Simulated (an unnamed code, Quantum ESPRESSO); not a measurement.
# 1T-HfS2, 1 layer: biaxial strain by an ASE script, part 2 of 2

Wanted: deformation of the bands of 1T-HfS2, 1 layer, driven from Python.

Quantum ESPRESSO 7.5; plane-wave DFT, PBE, GBRV ultrasoft pseudopotentials; geometry by the unnamed code with PAW datasets.

So far: Starting point; Relaxation with the unnamed code.

## Step 3: The script

Under ESM bc1 levels count from the vacuum, or from the mean of the two vacuum levels where the sheet has a dipole, so band edges at unlike strains can be compared.

Level of this step: plane-wave DFT, PBE, GBRV ultrasoft pseudopotentials (Quantum ESPRESSO 7.5).

Contents of run.py:

```python
import json
import numpy as np
from ase import Atoms
from ase.calculators.espresso import Espresso, EspressoProfile

profile = EspressoProfile(command='mpirun -n 2 pw.x -nk 2', pseudo_dir='../pseudo')
pseudopotentials = {'Hf': 'hf_pbe_v1.uspp.F.UPF', 'S': 's_pbe_v1.4.uspp.F.UPF'}
system = {'ecutwfc': 40, 'ecutrho': 200, 'occupations': 'smearing', 'smearing': 'fd', 'degauss': 0.002}


def calculator(name, kpts, **extra):
    data = dict(control=dict(tprnfor=True, verbosity='high', disk_io='none'),
                system=system | extra,
                electrons=dict(conv_thr=1e-09, mixing_beta=0.4, mixing_mode='plain',
                               electron_maxstep=100))
    return Espresso(profile=profile, directory=name, pseudopotentials=pseudopotentials, kpts=kpts, input_data=data)


def centre(atoms):
    z = atoms.positions[:, 2]
    atoms.positions[:, 2] -= (z.max() + z.min()) / 2  # ESM wants the slab about z = 0
    return atoms

sheet = Atoms(
    ['S', 'Hf', 'S'],
    scaled_positions=[
        [0.6666666667, 0.3333333333, 0.4205691186],
        [0.0000000000, 0.0000000000, 0.4999999432],
        [0.3333333333, 0.6666666667, 0.5794309382]],
    cell=[
        [3.651707617467, 0.000000000000, 0.000000000000],
        [-1.825853808734, 3.162471563920, 0.000000000000],
        [0.000000000000, 0.000000000000, 18.212159190700]],
    pbc=True)

rows = []
for strain in [-0.03, -0.015, 0.0, 0.015, 0.03]:
    atoms = sheet.copy()
    atoms.set_cell(sheet.cell.array * [[1 + strain], [1 + strain], [1]], scale_atoms=True)
    atoms = centre(atoms)
    atoms.calc = calculator(f's{strain:+.3f}', (12, 12, 1), assume_isolated='esm', esm_bc='bc1', nbnd=16)
    energy = atoms.get_potential_energy()
    levels = np.array([atoms.calc.get_eigenvalues(kpt=i) for i in range(len(atoms.calc.get_ibz_k_points()))])
    top, bottom = levels[:, 11].max(), levels[:, 12].min()
    direct = (levels[:, 12] - levels[:, 11]).min()
    rows.append([strain, energy, top, bottom, direct])
    print(f'strain {strain:+.3f}: E = {energy:.5f} eV, valence top {top:.3f}, conduction bottom {bottom:.3f}, '
          f'gap {bottom - top:.3f}, least direct gap {direct:.3f} eV')

x, energy, top, bottom, direct = np.array(rows).T
area = np.linalg.norm(np.cross(*sheet.cell[:2]))
stiffness = np.polyfit(x, energy, 2)[0] / area * 16.0218  # C11 + C12, heights clamped
print(f'valence and conduction edges move by {np.polyfit(x, top, 1)[0]:.2f} and {np.polyfit(x, bottom, 1)[0]:.2f} eV per unit biaxial strain')
print(f'C11 + C12 with clamped heights: {stiffness:.1f} N/m')
json.dump(dict(rows=rows, stiffness=stiffness), open('result.json', 'w'))
```

Started as:

```bash
$ OMP_NUM_THREADS=1 python run.py
```

Log:

```text
strain -0.030: E = -2823.23544 eV, valence top -6.223, conduction bottom -5.126, gap 1.096, least direct gap 2.066 eV
strain -0.015: E = -2823.30774 eV, valence top -6.338, conduction bottom -5.111, gap 1.227, least direct gap 2.092 eV
strain +0.000: E = -2823.32914 eV, valence top -6.441, conduction bottom -5.100, gap 1.341, least direct gap 2.111 eV
strain +0.015: E = -2823.30562 eV, valence top -6.534, conduction bottom -5.094, gap 1.440, least direct gap 2.124 eV
strain +0.030: E = -2823.24113 eV, valence top -6.616, conduction bottom -5.092, gap 1.524, least direct gap 2.131 eV
valence and conduction edges move by -6.55 and 0.56 eV per unit biaxial strain
C11 + C12 with clamped heights: 140.3 N/m
```

The input that ASE wrote for the first run, and its log:

```
&CONTROL
   verbosity        = 'high'
   tprnfor          = .true.
   disk_io          = 'none'
   pseudo_dir       = '../pseudo'
/
&SYSTEM
   nbnd             = 16
   ecutwfc          = 40
   ecutrho          = 200
   occupations      = 'smearing'
   degauss          = 0.002
   smearing         = 'fd'
   assume_isolated  = 'esm'
   esm_bc           = 'bc1'
   ntyp             = 2
   nat              = 3
   ibrav            = 0
/
&ELECTRONS
   electron_maxstep = 100
   conv_thr         = 1e-09
   mixing_mode      = 'plain'
   mixing_beta      = 0.4
/
&IONS
/
&CELL
/
&FCP
/
&RISM
/
ATOMIC_SPECIES
S 32.06 s_pbe_v1.4.uspp.F.UPF
Hf 178.49 hf_pbe_v1.uspp.F.UPF

K_POINTS automatic
12 12 1  0 0 0

CELL_PARAMETERS angstrom
3.54215638894299 0.00000000000000 0.00000000000000
-1.77107819447198 3.06759741700240 0.00000000000000
0.00000000000000 0.00000000000000 18.21215919070000

ATOMIC_POSITIONS angstrom
S 1.7710781946 1.0225324722 -1.4466083739  
Hf 0.0000000000 0.0000000000 -0.0000015517  
S -0.0000000002 2.0450649448 1.4466083739
```

```text
Program PWSCF v.7.5 starts
[citation notice left out]

     Parallel version (MPI & OpenMP), running on       2 processor cores
     Number of MPI processes:                 2
     Threads/MPI process:                     1

     MPI processes distributed on     1 nodes
[... 1 line left out ...]

Warning: card &CELL ignored
Warning: card &FCP ignored
Warning: card &RISM ignored

     Current dimensions of program PWSCF are:
     Max number of different atomic species (ntypx) = 10
     Max number of k-points (npk) =  40000
     Max angular momentum in pseudopotentials (lmaxx) =  4
     Message from routine setup:
     using ibrav=0 with symmetry is DISCOURAGED, use correct ibrav instead

     K-points division:     npool     =       2
     Subspace diagonalization in iterative solution of the eigenvalue problem:
     a serial algorithm will be used

     G-vector sticks info
     --------------------
     sticks:   dense  smooth     PW     G-vecs:    dense   smooth      PW
     Sum         613     499    151                63635    45781    7607

     Using Slab Decomposition

     bravais-lattice index     =            0
     lattice parameter (alat)  =       6.6937  a.u.
     unit-cell volume          =    1335.4392 (a.u.)^3
     number of atoms/cell      =            3
     number of atomic types    =            2
     number of electrons       =        24.00
     number of Kohn-Sham states=           16
     kinetic-energy cutoff     =      40.0000  Ry
     charge density cutoff     =     200.0000  Ry
     scf convergence threshold =      1.0E-09
     mixing beta               =       0.4000
     number of iterations used =            8  plain     mixing
     Exchange-correlation= SLA  PW   PBE  PBE
                           (   1   4   3   4   0   0   0)

     Effective Screening Medium Method
     =================================
     Boundary Conditions: Vacuum-Slab-Vacuum
     total charge in unit cell        =   0.0000
     grid points for fit at edges     =        4

[... 10 lines left out ...]
     PseudoPot. # 1 for S  read from file:
     ../pseudo/s_pbe_v1.4.uspp.F.UPF
     Pseudo is Ultrasoft + core correction, Zval =  6.0
     Generated by new atomic code, or converted to UPF format
     Using radial grid of  907 points,  6 beta functions with:
                l(1) =   0
                l(2) =   0
                l(3) =   1
                l(4) =   1
                l(5) =   2
                l(6) =   2
     Q(r) pseudized with  8 coefficients,  rinner =    1.300   1.300   1.300
                                                       1.300   1.300

     PseudoPot. # 2 for Hf read from file:
     ../pseudo/hf_pbe_v1.uspp.F.UPF
     Pseudo is Ultrasoft + core correction, Zval = 12.0
     Generated by new atomic code, or converted to UPF format
     Using radial grid of  921 points,  8 beta functions with:
                l(1) =   0
                l(2) =   0
[... 588 lines left out ...]

     End of self-consistent calculation

          k = 0.0000 0.0000 0.0000 (  5733 PWs)   bands (ev):

   -67.9876 -36.7047 -36.5702 -36.5702 -19.3959 -17.8806 -10.6283  -8.9615
    -8.9615  -7.3397  -6.2226  -6.2226  -4.1568  -4.1568  -3.4709  -1.2705

     occupation numbers
     1.0000   1.0000   1.0000   1.0000   1.0000   1.0000   1.0000   1.0000
     1.0000   1.0000   1.0000   1.0000   0.0000   0.0000   0.0000   0.0000

[... 108 lines left out ...]

     the Fermi energy is    -5.6924 ev

!    total energy              =    -207.50399596 Ry
     estimated scf accuracy    <          3.9E-10 Ry
     smearing contrib. (-TS)   =      -0.00000000 Ry
     internal energy E=F+TS    =    -207.50399596 Ry

     The total energy is F=E-TS. E is the sum of the following terms:
     one-electron contribution =     444.98656901 Ry
     hartree contribution      =    -226.47052451 Ry
     xc contribution           =     -92.75781617 Ry
     ewald contribution        =    -333.26222428 Ry

     convergence has been achieved in  25 iterations

     negative rho (up, down):  1.125E-01 0.000E+00

     Forces acting on atoms (cartesian axes, Ry/au):

     atom    1 type  1   force =    -0.00000000   -0.00000000   -0.02388492
     atom    2 type  2   force =     0.00000000    0.00000000    0.00000000
     atom    3 type  1   force =     0.00000000    0.00000000    0.02388492
     The non-local contrib.  to forces
     atom    1 type  1   force =     0.00000000   -0.00000000    0.07811410
     atom    2 type  2   force =     0.00000000   -0.00000000    0.00000000
     atom    3 type  1   force =     0.00000000    0.00000000   -0.07811410
     The ionic contribution  to forces
     atom    1 type  1   force =    -0.00000000    0.00000000  -31.87549535
     atom    2 type  2   force =    -0.00000000   -0.00000000   -0.00001679
     atom    3 type  1   force =     0.00000000   -0.00000000   31.87551214
     The local contribution  to forces
     atom    1 type  1   force =    -0.00000000    0.00000000   31.77673341
     atom    2 type  2   force =     0.00000000   -0.00000000    0.00016000
     atom    3 type  1   force =     0.00000000   -0.00000000  -31.77673454
     The core correction contribution to forces
     atom    1 type  1   force =     0.00000000   -0.00000000   -0.00326257
     atom    2 type  2   force =     0.00000000   -0.00000000   -0.00001078
     atom    3 type  1   force =    -0.00000000    0.00000000    0.00326257
     The Hubbard contrib.    to forces
     atom    1 type  1   force =     0.00000000    0.00000000    0.00000000
     atom    2 type  2   force =     0.00000000    0.00000000    0.00000000
     atom    3 type  1   force =     0.00000000    0.00000000    0.00000000
     The SCF correction term to forces
     atom    1 type  1   force =    -0.00000000   -0.00000000    0.00003331
     atom    2 type  2   force =     0.00000000    0.00000000   -0.00000000
     atom    3 type  1   force =    -0.00000000    0.00000000   -0.00003331

     Total force =     0.033778     Total SCF correction =     0.000047
     Message from routine punch:
     Nothing written, as per user request (disk_io='none')

[... 1 line left out ...]

[... 1 line left out ...]

[... 1 line left out ...]

[... 3 lines left out ...]

[... 1 line left out ...]

[... 2 lines left out ...]

[... 1 line left out ...]

[... 1 line left out ...]

=------------------------------------------------------------------------------=
   JOB DONE.
=------------------------------------------------------------------------------=
```

This step gave:

| Item | Value |
| --- | --- |
| biaxial stiffness | 140.3 N/m |

The band edge from the vacuum level by biaxial strain:

| biaxial strain (%) | valence top (eV) | conduction bottom (eV) |
| --- | --- | --- |
| -3.00 | -6.22 | -5.13 |
| -1.50 | -6.34 | -5.11 |
| 0.00 | -6.44 | -5.10 |
| 1.50 | -6.53 | -5.09 |
| 3.00 | -6.62 | -5.09 |

Gap against biaxial strain:

| biaxial strain (%) | on the mesh (eV) | least direct (eV) |
| --- | --- | --- |
| -3.00 | 1.10 | 2.07 |
| -1.50 | 1.23 | 2.09 |
| 0.00 | 1.34 | 2.11 |
| 1.50 | 1.44 | 2.12 |
| 3.00 | 1.52 | 2.13 |

Table of energy over the lowest by biaxial strain:

| biaxial strain (%) | energy over the lowest (meV) |
| --- | --- |
| -3.00 | 93.7 |
| -1.50 | 21.4 |
| 0.00 | 0 |
| 1.50 | 23.5 |
| 3.00 | 88.0 |

## Step 4: The script: RPBE, GBRV ultrasoft

Level of this step: plane-wave DFT, RPBE, GBRV ultrasoft pseudopotentials made under PBE (Quantum ESPRESSO 7.5). input_dft overrides the functional of the files.

run.py, as its differences from the input of step 3:

```diff
@@ -7,3 +7,3 @@
 pseudopotentials = {'Hf': 'hf_pbe_v1.uspp.F.UPF', 'S': 's_pbe_v1.4.uspp.F.UPF'}
-system = {'ecutwfc': 40, 'ecutrho': 200, 'occupations': 'smearing', 'smearing': 'fd', 'degauss': 0.002}
+system = {'ecutwfc': 40, 'ecutrho': 200, 'input_dft': 'rpbe', 'occupations': 'smearing', 'smearing': 'fd', 'degauss': 0.002}
```

Started as:

```bash
$ OMP_NUM_THREADS=1 python run.py
```

Log:

```text
strain -0.030: E = -2825.20360 eV, valence top -6.177, conduction bottom -5.006, gap 1.170, least direct gap 2.141 eV
strain -0.015: E = -2825.30515 eV, valence top -6.292, conduction bottom -4.989, gap 1.303, least direct gap 2.168 eV
strain +0.000: E = -2825.35472 eV, valence top -6.395, conduction bottom -4.976, gap 1.420, least direct gap 2.188 eV
strain +0.015: E = -2825.35870 eV, valence top -6.488, conduction bottom -4.968, gap 1.520, least direct gap 2.202 eV
strain +0.030: E = -2825.32082 eV, valence top -6.571, conduction bottom -4.965, gap 1.606, least direct gap 2.209 eV
valence and conduction edges move by -6.57 and 0.69 eV per unit biaxial strain
C11 + C12 with clamped heights: 142.9 N/m
```

Numbers from this step:

* biaxial stiffness: 142.9 N/m

Band edge from the vacuum level against biaxial strain:

| biaxial strain (%) | valence top (eV) | conduction bottom (eV) |
| --- | --- | --- |
| -3.00 | -6.18 | -5.01 |
| -1.50 | -6.29 | -4.99 |
| 0.00 | -6.40 | -4.98 |
| 1.50 | -6.49 | -4.97 |
| 3.00 | -6.57 | -4.97 |

Table of gap by biaxial strain:

| biaxial strain (%) | on the mesh (eV) | least direct (eV) |
| --- | --- | --- |
| -3.00 | 1.17 | 2.14 |
| -1.50 | 1.30 | 2.17 |
| 0.00 | 1.42 | 2.19 |
| 1.50 | 1.52 | 2.20 |
| 3.00 | 1.61 | 2.21 |

Energy over the lowest against biaxial strain:

| biaxial strain (%) | energy over the lowest (meV) |
| --- | --- |
| -3.00 | 155 |
| -1.50 | 53.6 |
| 0.00 | 3.98 |
| 1.50 | 0 |
| 3.00 | 37.9 |

## Step 5: Worked from the printed numbers

Under equal strain ε in the plane, E = A (C11 + C12) ε². From the points at ±1.5 %: d²E/dε² = (21.41 + 23.53 − 2 × 0.00) meV / 0.015² = 200 eV, and 200/(2 × 11.548 Å²) × 16.02 = 139 N/m.

## Step 6: Results

| Property | Result |
| --- | --- |
| C11 + C12, heights clamped, PBE, GBRV ultrasoft | 140 N/m |
| gap on the mesh at zero strain, PBE, GBRV ultrasoft | 1.34 eV |
| valence top below the vacuum at zero strain, PBE, GBRV ultrasoft | 6.44 eV |
| shift of the valence top per unit biaxial strain, PBE, GBRV ultrasoft | -6.6 eV |
| shift of the conduction bottom per unit biaxial strain, PBE, GBRV ultrasoft | 0.6 eV |
| C11 + C12, heights clamped, RPBE, GBRV ultrasoft (made under PBE) | 143 N/m |
| gap on the mesh at zero strain, RPBE, GBRV ultrasoft (made under PBE) | 1.42 eV |
| valence top below the vacuum at zero strain, RPBE, GBRV ultrasoft (made under PBE) | 6.40 eV |
| shift of the valence top per unit biaxial strain, RPBE, GBRV ultrasoft (made under PBE) | -6.6 eV |
| shift of the conduction bottom per unit biaxial strain, RPBE, GBRV ultrasoft (made under PBE) | 0.7 eV |

In words: The sheet's biaxial stiffness comes to 140 N/m and its gap at zero strain to 1.34 eV (PBE, GBRV ultrasoft). From −3 % to +3 % the gap on the mesh goes from 1.10 to 1.52 eV; it is indirect at every strain. Heights are clamped under strain, which makes a sheet with several atomic planes too stiff. Zero strain is the PBE cell; under RPBE the energy is lowest near +0.9 %, so its stiffness is taken away from its own minimum. Semilocal gaps are too small. Spin-orbit coupling is left out; depending on the atoms that carry the levels of interest, it can split and shift them by tenths of an eV to an eV or more.

[Logs are printed without paths, hosts, clocks, repeated set-up lines and the standing remarks that a program may print on its own settings, such as how far it seeks lower states.]

[Hosts, paths, dates, database ids (printed as entryN), source tags and the programs' standing remarks are cut or masked in the printed files.]

[Maps of the electrostatic potential energy from the unnamed code leave out the sawtooth potential of an applied field or a dipole correction, so their vacuum need not be flat; planar profiles and work functions include it.]
